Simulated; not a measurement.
# SiC/AlN/NbC: a contact from a semiconductor to a metal

Wanted: barrier heights, local density of states and T(E) for SiC/AlN/NbC. The semiconductor is SiC zinc blende(111), undoped, with its far face capped by hydrogen, and the metal is NbC rock salt(111), with AlN zinc blende(111) between them (whole bilayers). After relaxation the nearest pair at the metal is Nb–Al at 3.16 Å, at a slant. The common net has a side of 3.104 Å, which strains the semiconductor by +0.2 %, the layer between by -0.2 % and the metal by -2.5 %, against typed lattice constants near PBE's. The first steps treat the bulk crystals alone.

Calculated with an electronic-structure code; PBE DFT, plane waves, PAW files, in the first sound run; inputs show where later runs differ.

This is a report of a sequence of runs, with most program output left out.

### Step 1. Starting point

It takes space group R3m (No. 160, trigonal). The conventional cell has a = 3.104 Å, b = 3.104 Å, c = 7.575 Å, α = 90.00°, β = 90.00°, γ = 120.00°. Si has 4 C at 1.89 to 1.90 Å nearest. C has 4 Si at 1.89 to 1.90 Å nearest. Farther neighbours are not listed.

### Step 2. Layer spacing of the electrode, electrode SiC zinc blende(111)

The electrode is held to the junction's net and relaxed along the normal; its spacing is used for the ideal lead layers.

input.yaml

```yaml
crystal:
  lattice:
    - [3.104, 0.0, 0.0]
    - [-1.552, 2.6881428533, 0.0]
    - [0.0, 0.0, 7.574599]
  atoms:
    - { symbol: Si, position: [0.0, 0.0, 0.0] }
    - { symbol: C, position: [0.0, 0.0, 0.25] }
    - { symbol: Si, position: [0.3333333333, 0.6666666667, 0.3333333333] }
    - { symbol: C, position: [0.3333333333, 0.6666666667, 0.5833333333] }
    - { symbol: Si, position: [0.6666666667, 0.3333333333, 0.6666666667] }
    - { symbol: C, position: [0.6666666667, 0.3333333333, 0.9166666667] }
kpoints:
  mp_grid: { grid: [12, 12, 4] }
scf:
  occupations: { method: fermi_dirac, width: 0.1 }
  max_iter: 150
hamiltonian:
  xc: pbe
relax:
  f_tol: 0.01
  max_steps: 40
  cell: { fix: [a, b, angles] }
```

Started as:

```
> dft run input.yaml --threads 4 --pin off --max-ram 16384MiB --backend cpu --events-out ev --progress --plain --runs-dir out
```

Wall time 9.8 s (4 threads of Arm Neoverse V2, shared host); peak memory 0.42 GiB; 37 s of CPU time.

Relaxation path:

| step | energy less that of the first step (eV) | largest force component (eV/Å) | pressure (GPa) | volume (Å³) |
| --- | --- | --- | --- | --- |
| 1 | 0.0000 | 0.0330 | -0.64 | 63.20 |
| 2 | -0.0001 | 0.0264 | -0.79 | 63.25 |
| 3 | -0.0001 | 0.0021 | -0.85 | 63.26 |
| 4* | -0.0002 | 0.0021 | -0.85 | 63.26 |
| 5 | -0.0002 | 0.0000 | -0.86 | 63.27 |
| 6* | -0.0002 | 0.0000 | -0.86 | 63.27 |

Relaxation steps marked * repeat the geometry before them on a plane-wave basis chosen anew for their cell, so energy and pressure can jump there.

The run keeps the 18 symmetry operations that it works with, so distortions that break them were not tested.

```csv
cell as run,before,after,change
a (Å),3.104,3.104,-0.0 %
b (Å),3.104,3.104,-0.0 %
c (Å),7.575,7.582,+0.1 %
volume (Å³/atom),10.53,10.54,+0.1 %
```

Final coordinates:

```xyz
6
Lattice="3.1040 0.0000 0.0000 -1.5520 2.6881 0.0000 0.0000 0.0000 7.5825" Properties=species:S:1:pos:R:3 pbc="T T T"
Si    0.0000    0.0000   -0.0006
C     0.0000    0.0000    1.8963
Si    0.0000    1.7921    2.5269
C     0.0000    1.7921    4.4237
Si    1.5520    0.8960    5.0543
C     1.5520    0.8960    6.9512
```

Numbers from this step:

```
free energy  : -2661.4796 eV
Fermi energy : 10.02 eV
pressure     : -0.8642 GPa
```

The cell grew by 0.1 % in volume.

### Step 3. Layer spacing of the electrode, electrode NbC rock salt(111)

System of this step: NbC. It takes space group R-3m (No. 166, trigonal). Conventional cell: a = 3.104 Å, b = 3.104 Å, c = 7.928 Å, α = 90.00°, β = 90.00°, γ = 120.00°. Nearest to Nb lie 6 C at 2.23 Å. Nearest to C lie 6 Nb at 2.23 Å. Farther neighbours are not listed.

input.yaml, the sections that differ from step 2:

```yaml
crystal:
  lattice:
    - [3.104, 0.0, 0.0]
    - [-1.552, 2.6881428533, 0.0]
    - [0.0, 0.0, 7.9279373648]
  atoms:
    - { symbol: Nb, position: [0.0, 0.0, 0.0] }
    - { symbol: C, position: [0.3333333333, 0.6666666667, 0.1666666667] }
    - { symbol: Nb, position: [0.6666666667, 0.3333333333, 0.3333333333] }
    - { symbol: C, position: [0.0, 0.0, 0.5] }
    - { symbol: Nb, position: [0.3333333333, 0.6666666667, 0.6666666667] }
    - { symbol: C, position: [0.6666666667, 0.3333333333, 0.8333333333] }
# kpoints, scf, hamiltonian, relax: as in step 2
```

Run time: 5.3 s. Hardware: 4 threads; peak memory 0.44 GiB.

The steps of the relaxation:

```csv
step,energy less that of the first step (eV),largest force component (eV/Å),pressure (GPa),volume (Å³)
1,0.0000,0.0000,7.30,66.15
2,-0.0017,0.0000,10.44,65.53
3,-0.0034,0.0000,8.95,65.82
4*,-0.0030,0.0000,8.94,65.82
```

Relaxation steps marked * repeat the geometry before them on a plane-wave basis chosen anew for their cell, so energy and pressure can jump there.

The run keeps the 36 symmetry operations that it works with, so distortions that break them were not tested.

```
conventional cell, symmetrised  before  after  change
                         a (Å)   3.104  3.104  -0.0 %
                         b (Å)   3.104  3.104  -0.0 %
                         c (Å)   7.928  7.888  -0.5 %
              volume (Å³/atom)   11.03  10.97  -0.5 %
```

The relaxed structure:

```cif
data_structure
_symmetry_space_group_name_H-M 'P 1'
_symmetry_Int_Tables_number 1
_cell_length_a 3.1040
_cell_length_b 3.1040
_cell_length_c 7.8885
_cell_angle_alpha 90.000
_cell_angle_beta 90.000
_cell_angle_gamma 120.000
_cell_volume 65.82
loop_
_atom_site_label
_atom_site_type_symbol
_atom_site_fract_x
_atom_site_fract_y
_atom_site_fract_z
_atom_site_occupancy
Nb1 Nb 0.00000 0.00000 0.00000 1
C2 C 0.33333 0.66667 0.16667 1
Nb3 Nb 0.66667 0.33333 0.33333 1
C4 C 0.00000 0.00000 0.50000 1
Nb5 Nb 0.33333 0.66667 0.66667 1
C6 C 0.66667 0.33333 0.83333 1
```

Numbers from this step:

| Item | Value |
| --- | --- |
| free energy | -14412.8641 eV |
| Fermi energy | 19.17 eV |
| pressure | 8.945 GPa |

The cell shrank by 0.5 % in volume.

### Step 4. Relaxation

System of this step: SiC/AlN/NbC. The cell holds 18 atoms: 5 C, 3 Si, 3 N, 3 Al, 3 Nb and 1 H. Its edges and angles: a = 3.104 Å, b = 3.104 Å, c = 36.841 Å, α = 90.0°, β = 90.0°, γ = 120.0°. Vacuum lies along c.

The bonds at the contact set its dipole, and with it the barrier heights, so the interface is relaxed first in a short slab. The dipole correction removes the field between the unlike outer faces.

input.yaml

```yaml
crystal:
  lattice:
    - [3.104, 0.0, 0.0]
    - [-1.552, 2.6881428533, 0.0]
    - [0.0, 0.0, 36.8413562026]
  atoms:
    - { symbol: C, position: [0.0, 0.0, 0.2171472721] }
    - { symbol: Si, position: [0.33333333, 0.66666667, 0.234280642] }
    - { symbol: C, position: [0.33333333, 0.66666667, 0.2856807517] }
    - { symbol: Si, position: [0.66666667, 0.33333333, 0.3028141216] }
    - { symbol: C, position: [0.66666667, 0.33333333, 0.3542142313] }
    - { symbol: Si, position: [0.0, 0.0, 0.3713476012] }
    - { symbol: "N", position: [0.0, 0.0, 0.422105776] }
    - { symbol: Al, position: [0.33333333, 0.66666667, 0.4393723516] }
    - { symbol: "N", position: [0.33333333, 0.66666667, 0.4911720783] }
    - { symbol: Al, position: [0.66666667, 0.33333333, 0.5084386538] }
    - { symbol: "N", position: [0.66666667, 0.33333333, 0.5602383805] }
    - { symbol: Al, position: [0.0, 0.0, 0.5775049561] }
    - { symbol: Nb, position: [0.33333333, 0.66666667, 0.6393918969] }
    - { symbol: C, position: [0.66666667, 0.33333333, 0.6752571046] }
    - { symbol: Nb, position: [0.0, 0.0, 0.7111223124] }
    - { symbol: C, position: [0.33333333, 0.66666667, 0.7469875201] }
    - { symbol: Nb, position: [0.66666667, 0.33333333, 0.7828527279] }
    - { symbol: H, position: [0.0, 0.0, 0.1872895222] }
kpoints:
  mp_grid: { grid: [8, 8, 1] }
scf:
  occupations: { method: fermi_dirac, width: 0.1 }
  max_iter: 150
hamiltonian:
  xc: pbe
efield:
  axis: 3
  dipole_correction: true
relax:
  f_tol: 0.04
  max_steps: 60
output:
  forces: true
```

Run time: 31 s. Hardware: 4 threads; peak memory 0.83 GiB; 2 min of CPU time.

The steps of the relaxation:

| step | energy less that of the first step (eV) | largest force component (eV/Å) |
| --- | --- | --- |
| 1 | 0.0000 | 2.7136 |
| 2 | -0.4760 | 0.9337 |
| 3 | -0.6038 | 0.5439 |
| 4 | -0.6067 | 0.5444 |
| 5 | -0.6278 | 0.1034 |
| 6 | -0.6280 | 0.0225 |

The run keeps the 6 symmetry operations that it works with, so distortions that break them were not tested.

The atoms that moved most (Å):

```
atom     dx     dy      dz  length
Nb13  0.000  0.000   0.308   0.308
 C16  0.000  0.000   0.243   0.243
Nb15  0.000  0.000   0.212   0.212
 C14  0.000  0.000   0.183   0.183
  N7  0.000  0.000  -0.158   0.158
  N9  0.000  0.000  -0.149   0.149
 N11  0.000  0.000  -0.133   0.133
 Al8  0.000  0.000  -0.094   0.094
```

Numbers from this step:

| Quantity | Value |
| --- | --- |
| free energy | -19609.2783 eV |
| Fermi energy | 6.968 eV |

The largest force component on a free atom ends at 0.022 eV/Å. At one or more of this run's solves the program warned of density in the dipole ramp over its bound, where dipole, forces and levels can be off.

### Step 5. The contact's transmission, atomic planes in the barrier 4, gap between the electrodes 7.71 Å

This step: PBE DFT, plane waves, PAW files; ballistic transmission by layer matching between semi-infinite leads.

System of this step: SiC/AlN/NbC. The cell holds 32 atoms: 13 C, 7 Si, 2 N, 2 Al, 7 Nb and 1 H. Its edges and angles: a = 3.104 Å, b = 3.104 Å, c = 54.278 Å, α = 90.0°, β = 90.0°, γ = 120.0°. Regions: left electrode, 14 atoms (7 C and 7 Si); barrier, 4 atoms (2 N and 2 Al); right electrode, 13 atoms (7 Nb and 6 C). Vacuum lies along c.

The semiconductor is one lead and the metal the other. The lead's open channels mark its band edges against the Fermi level.

input.yaml

```yaml
crystal:
  lattice:
    - [3.104, 0.0, 0.0]
    - [-1.552, 2.6881428533, 0.0]
    - [0.0, 0.0, 54.2782566043]
  atoms:
    - { symbol: C, position: [0.66666667, 0.33333333, 0.1492310274] }
    - { symbol: Si, position: [0.0, 0.0, 0.1608489562] }
    - { symbol: C, position: [0.0, 0.0, 0.1957964] }
    - { symbol: Si, position: [0.33333333, 0.66666667, 0.2074143288] }
    - { symbol: C, position: [0.33333333, 0.66666667, 0.2423617725] }
    - { symbol: Si, position: [0.66666667, 0.33333333, 0.2539797013] }
    - { symbol: C, position: [0.66666667, 0.33333333, 0.2889271451] }
    - { symbol: Si, position: [0.0, 0.0, 0.3005450739] }
    - { symbol: C, position: [0.0, 0.0, 0.3354925177] }
    - { symbol: Si, position: [0.33333333, 0.66666667, 0.3471104465] }
    - { symbol: C, position: [0.33333333, 0.66666667, 0.3820578902] }
    - { symbol: Si, position: [0.66666667, 0.33333333, 0.393675819] }
    - { symbol: C, position: [0.66666667, 0.33333333, 0.4288516944] }
    - { symbol: Si, position: [0.0, 0.0, 0.4398700007] }
    - { symbol: "N", position: [0.0, 0.0, 0.4730076054] }
    - { symbol: Al, position: [0.33333333, 0.66666667, 0.4859036936] }
    - { symbol: "N", position: [0.33333333, 0.66666667, 0.5200508774] }
    - { symbol: Al, position: [0.66666667, 0.33333333, 0.5339168761] }
    - { symbol: Nb, position: [0.0, 0.0, 0.5818868771] }
    - { symbol: C, position: [0.33333333, 0.66666667, 0.6039329782] }
    - { symbol: Nb, position: [0.66666667, 0.33333333, 0.6288113417] }
    - { symbol: C, position: [0.0, 0.0, 0.653033699] }
    - { symbol: Nb, position: [0.33333333, 0.66666667, 0.6772560563] }
    - { symbol: C, position: [0.66666667, 0.33333333, 0.7014784136] }
    - { symbol: Nb, position: [0.0, 0.0, 0.7257007709] }
    - { symbol: C, position: [0.33333333, 0.66666667, 0.7499231281] }
    - { symbol: Nb, position: [0.66666667, 0.33333333, 0.7741454854] }
    - { symbol: C, position: [0.0, 0.0, 0.7983678427] }
    - { symbol: Nb, position: [0.33333333, 0.66666667, 0.8225902] }
    - { symbol: C, position: [0.66666667, 0.33333333, 0.8468125573] }
    - { symbol: Nb, position: [0.0, 0.0, 0.8710349146] }
    - { symbol: H, position: [0.66666667, 0.33333333, 0.1289650854] }
kpoints:
  mp_grid: { grid: [12, 12, 1] }
scf:
  occupations: { method: fermi_dirac, width: 0.1 }
  max_iter: 150
hamiltonian:
  xc: pbe
efield:
  axis: 3
  dipole_correction: true
output:
  transmission:
    kmesh: [18, 18]
    e_range: [-2.5, 2.5]
    de: 0.05
    leads: [[5, 7], [24, 26]]
  dos: { projected: true, e_range: [-6, 5], de: 0.05 }
  write_potential: true
  write_density: true
  volumetric_format: npy
  elf: true
```

Elapsed: 2.6 min, on 4 threads; peak memory 2.2 GiB.

Numbers from this step:

```
free energy                                         : -41450.9333 eV
Fermi energy                                        : 9.877 eV
level to which the leads are filled                 : 0 eV from the Fermi level
transmission at the Fermi level (a spin, zone mean) : 0.002928
channels of the lower lead                          : 0.02778
channels of the upper lead                          : 1.130
potential step in the lower lead                    : 99.6 meV
potential step in the upper lead                    : 15.1 meV
```

One spin. Table of transmission, zone mean by energy, zero at the Fermi level:

| energy (eV) | transmission, zone mean |
| --- | --- |
| -2.400 | 0.00305 |
| -2.200 | 0.00323 |
| -2.000 | 0.00522 |
| -1.800 | 0.0159 |
| -1.750 | 0.0164 |
| -1.600 | 0.00173 |
| -1.400 | 0 |
| -1.200 | 0 |
| -1.000 | 0 |
| -0.800 | 0 |
| -0.600 | 0 |
| -0.400 | 0 |
| -0.200 | 0 |
| 0.000 | 0.00293 |
| 0.200 | 0.0284 |
| 0.400 | 0.0896 |
| 0.600 | 0.0377 |
| 0.800 | 0.0255 |
| 1.000 | 0.0224 |
| 1.200 | 0.0206 |
| 1.400 | 0.0276 |
| 1.600 | 0.0398 |
| 1.800 | 0.0583 |
| 2.000 | 0.0836 |
| 2.050 | 0.0919 |
| 2.200 | 0.0682 |
| 2.400 | 0.114 |

One spin. Table of open channels, zone mean by energy, zero at the Fermi level:

```
energy (eV)  lower lead  upper lead
     -2.400       0.861       0.593
     -2.200       0.620       0.444
     -2.000       0.435       0.333
     -1.800       0.287       0.352
     -1.600       0.120       0.367
     -1.400           0       0.525
     -1.200           0       0.657
     -1.000           0       0.787
     -0.800           0       0.917
     -0.600           0       0.892
     -0.400           0        1.08
     -0.200           0        1.15
      0.000      0.0278        1.13
      0.200      0.0648        1.31
      0.400       0.120        1.34
      0.600       0.139        1.40
      0.800       0.213        1.43
      1.000       0.306        1.75
      1.200       0.343        1.71
      1.400       0.361        1.60
      1.600       0.472        1.71
      1.800       0.528        1.97
      2.000       0.602        2.17
      2.200       0.639        1.81
      2.400       0.806        1.65
```

Transmission over k1 and k2. At 0.0000 eV from the Fermi level.

Values, 12 rows by 16 columns, each cell a mean:
```
0.006 0.043 0.000 0.000 0.000 0.000 0.000 0.000 0.049 0.000 0.000 0.000 0.000 0.000 0.000 0.000
0.000 0.000 0.000 0.000 0.000 0.000 0.000 0.000 0.000 0.000 0.000 0.000 0.000 0.000 0.000 0.000
0.000 0.000 0.000 0.000 0.000 0.000 0.000 0.000 0.000 0.000 0.000 0.000 0.000 0.000 0.000 0.000
0.000 0.000 0.000 0.000 0.000 0.000 0.000 0.000 0.000 0.000 0.000 0.000 0.000 0.000 0.000 0.000
0.000 0.000 0.000 0.000 0.000 0.000 0.000 0.000 0.000 0.000 0.000 0.000 0.000 0.000 0.000 0.000
0.096 0.043 0.000 0.000 0.000 0.000 0.000 0.000 0.000 0.000 0.000 0.000 0.000 0.000 0.000 0.049
0.000 0.000 0.000 0.000 0.000 0.000 0.000 0.000 0.000 0.000 0.000 0.000 0.000 0.000 0.000 0.000
0.000 0.000 0.000 0.000 0.000 0.000 0.000 0.000 0.000 0.000 0.000 0.000 0.000 0.000 0.000 0.000
0.000 0.000 0.000 0.000 0.000 0.000 0.000 0.000 0.000 0.000 0.000 0.000 0.000 0.000 0.000 0.000
0.000 0.000 0.000 0.000 0.000 0.000 0.000 0.000 0.000 0.000 0.000 0.000 0.000 0.000 0.000 0.000
0.000 0.000 0.000 0.000 0.000 0.000 0.000 0.000 0.024 0.000 0.000 0.000 0.000 0.000 0.000 0.024
0.090 0.000 0.000 0.000 0.000 0.000 0.000 0.000 0.114 0.000 0.000 0.000 0.000 0.000 0.000 0.024
```
Columns: k1 (b1) from -0.5 to 0.444; rows upwards: k2 (b2) from -0.5 to 0.444.

Projected DOS an atom over height of the atomic layer and energy from the Fermi level. Layers: H C Si C Si C Si C Si C Si C Si C Si N Al N Al Nb C Nb C Nb C Nb C Nb C Nb C Nb; projections on atoms miss part of the total, and the computed bands can run out at the top of the range; a column is the mean of 2 neighbouring layers, the last of those left over.

Ten even steps from '0' (0.00 states/eV) to '9' (1.67 states/eV), each cell a mean:
```
0100000002110101
1111111112111112
1211112212222222
1112221122578865
0000011114544454
0000000004555555
0000000103444447
0000000002223333
0000000002233323
0000000004122213
0000000003121216
0000000002111115
0000000004111113
1000000015211111
1112110000000000
2333221020011111
2332332131222223
1323333223533346
1333333443999996
1232333432767764
2222222311223232
2122222321222221
```
Columns: height of the atomic layer (Å) from 7.55 to 46.6 (not evenly spaced); rows upwards: energy from the Fermi level (eV) from -6 to 5.

Valence density in the ca plane at fractional y = 0.333, with atoms of C and Si and Al and Nb and H within 0.2 Å of it. It is the smooth field of the valence electrons, not physical close to the nuclei.

Ten steps, logarithmic in the rise over the least value, from '0' (0.1 e/Å³) to '9' (4.2 e/Å³), each cell a mean:
```
34332234554445665422233211234332222334444457
12211134433567776420011100122211233333333469
01100123312567887420000000012000233333223479
12211134433556776421111100123211233333333469
34432234554345665422333321234432222334444456
55543345543223444333455422345442222346655544
66643345543112344334565432345542112356665544
55543344543223454333455422344442222345555544
```
Columns run along c (16.0 Å, from fractional 0.33 to 0.63 of the cell), rows up along a (3.1 Å). Atoms in or near the plane, at fractional coordinates: Si at (0.39, 0.67), C at (0.43, 0.67), Al at (0.53, 0.67).

Electrostatic potential energy in the ca plane at fractional y = 0.333, with atoms of C and Si and Al and Nb and H within 0.2 Å of it. With pseudopotentials it is smooth inside the atoms' cores, unlike the true potential.

Values in eV, 5 rows by 16 columns, each cell a mean:
```
 11  10   9   8 -18  -2  -8   6  11   8   9   3  -5   8   8   8
 12  12  10   4 -35 -15 -33   0  12  10  10  -1   0   5  11  11
 11  10   9   8 -19  -3  -9   6  11   8   9   3  -5   8   8   8
  8   5   3   9   6   9   6   2   8   2   7   9   7  10  -1   0
  8   5   3   9   7   9   6   1   8   2   7  10   8  10  -2  -1
```
Columns run along c (16.0 Å, from fractional 0.31 to 0.60 of the cell; values clipped at the 3rd and 97th percentile), rows up along a (3.1 Å). Atoms in or near the plane, at fractional coordinates: Si at (0.39, 0.67), C at (0.43, 0.67), Al at (0.53, 0.67).

ELF in the ca plane at fractional y = 0.333, with atoms of C and Si and Al and Nb and H within 0.2 Å of it. It is the smooth field of the valence electrons, not physical close to the nuclei.

Ten even steps from '0' (0.00 × 1e-1) to '9' (9.96 × 1e-1), each cell a mean:
```
00000000000000136776688731134542125775356788
00000000000001379998646630001110013321488646
00000000000001589999504630000000012123498404
00000000000000379998657730001110014432488657
00000000000000025665688731135542135775346788
00000000000000000012466533468874245776212466
00000000000000000000234324578974345665200234
00000000000000000112467532467863235776312467
```
Columns run along c (16.0 Å, from fractional 0.01 to 0.30 of the cell), rows up along a (3.1 Å). Atoms in or near the plane, at fractional coordinates: C at (0.15, 0.67), Si at (0.25, 0.67), C at (0.29, 0.67), H at (0.13, 0.67).

The semiconductor's channels close between -1.50 and -0.10 eV. In the worse lead the potential repeats within 100 meV, which the program flags as too much for a lead, so a field runs through the lead, as a polar stacking gives, or the lead is short. At one or more of this run's solves the program warned of density in the dipole ramp over its bound, where dipole, forces and levels can be off.

[end of part 1 of 3]

[Logs are printed without paths, hosts, clocks, repeated set-up lines and the standing remarks that a program may print on its own settings, such as how far it seeks lower states.]

[Hosts, paths, dates, database ids (printed as entryN), source tags and the programs' standing remarks are cut or masked in the printed files.]
